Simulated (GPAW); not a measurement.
Records of electronic-structure calculations.

**Ballistic transport through a Pb chain with an Ag atom bridging one bond, cheap and dear**

The cell holds 11 atoms: 10 Pb and 1 Ag. Cell: a = 9.000 Å, b = 9.000 Å, c = 29.200 Å, α = 90.0°, β = 90.0°, γ = 90.0°. Regions: left lead, 5 atoms (5 Pb); channel, 1 atom (1 Ag); right lead, 5 atoms (5 Pb). Vacuum lies along a and b. The structure is stacked along c, and the current runs across the ab planes.

```yaml
method: GPAW LCAO, PAW setups; Landauer transmission from Green's functions with principal layers (ASE), zero bias (and 1 further level or step)
program: GPAW 26.7.0
settings_of_one_run: DZP basis, PBE, grid spacing 0.2 Å, smearing width 0.1 eV, energies (-2, 2, 0.05) eV, broadening 0.0001 eV, 1×1×3 SCF mesh, 13 k-points along the leads, period 8.7 Å, temperature 77 K, bias (0.1, 0.2, 0.5, 1, 1.5, 2) V
cost: 6 runs, 6.8 min in all on 1 thread of Arm Neoverse N1, shared host (the runs of this entry)
notes: The geometry was built from estimated bond lengths and not relaxed, so the numbers describe this model structure. The run had no spin polarisation, so a magnetic state, which chains and small molecules with open shells often have, wasn’t tested. Spin-orbit coupling is left out, which matters for the heavy atoms here. The currents use the zero-bias T(E) throughout, which holds only while the bias is small against the distance to the nearest feature.
conductance: 2.75 G₀
transmission_at_the_fermi_level_mean_of_the_spins: 2.75
thermopower: about 0 (under 1.5 μV/K)
```

In the dzp basis the junction conducts 2.75 G₀ at 77 K, with T = 2.75 a spin at the Fermi level; the sz basis reaches that conductance within 10 %. At the Fermi level the three most open eigenchannels pass 0.99, 0.98 and 0.78.

**The basis that the transmission of H2 in line between two Sb chains needs**

The cell holds 10 atoms: 8 Sb and 2 H. Its edges and angles: a = 9.000 Å, b = 9.000 Å, c = 23.343 Å, α = 90.0°, β = 90.0°, γ = 90.0°. Regions: left lead, 4 atoms (4 Sb); channel, 2 atoms (2 H); right lead, 4 atoms (4 Sb). Vacuum lies along a and b. The structure is stacked along c, and the current runs across the ab planes.

```xyz
10
Lattice="9.0000 0.0000 0.0000 0.0000 9.0000 0.0000 0.0000 0.0000 23.3430" Properties=species:S:1:pos:R:3
Sb    4.5000    4.5000    1.3750
Sb    4.5000    4.5000    4.1250
Sb    4.5000    4.5000    6.8750
Sb    4.5000    4.5000    9.6250
H     4.5000    4.5000   11.2465
H     4.5000    4.5000   12.0965
Sb    4.5000    4.5000   13.7180
Sb    4.5000    4.5000   16.4680
Sb    4.5000    4.5000   19.2180
Sb    4.5000    4.5000   21.9680
```

```yaml
method: GPAW LCAO, PAW setups; Landauer transmission from Green's functions with principal layers (ASE), zero bias (and 1 further level or step)
program: GPAW 26.7.0
settings_of_one_run: DZP basis, PBE, grid spacing 0.2 Å, smearing width 0.1 eV, energies (-3, 3, 0.075) eV, broadening 0.0001 eV, 1×1×3 SCF mesh, 20 k-points along the leads, period 5.5 Å, temperature 500 K, bias (0.1, 0.2, 0.5, 1, 1.5, 2) V
cost: 6 runs, 3.6 min in all on 1 thread of Arm Neoverse N1, shared host (the runs of this entry)
notes: The geometry was built from estimated bond lengths and not relaxed, so the numbers describe this model structure. Spin-orbit coupling is left out, which matters for the heavy atoms here. The currents use the zero-bias T(E) throughout, which holds only while the bias is small against the distance to the nearest feature.
conductance: 1.57 G₀
transmission_at_the_fermi_level_mean_of_the_spins: 1.57
thermopower: about 0 (under 1.5 μV/K)
```

In the dzp basis the junction conducts 1.57 G₀ at 500 K, with T = 1.57 a spin at the Fermi level; the sz basis reaches that conductance within 10 %. At the Fermi level the three most open eigenchannels pass 0.99, 0.29 and 0.29.

[Logs are printed without paths, hosts, clocks, repeated set-up lines and the standing remarks that a program may print on its own settings, such as how far it seeks lower states.]

[Hosts, paths, dates, database ids (printed as entryN), source tags and the programs' standing remarks are cut or masked in the printed files.]
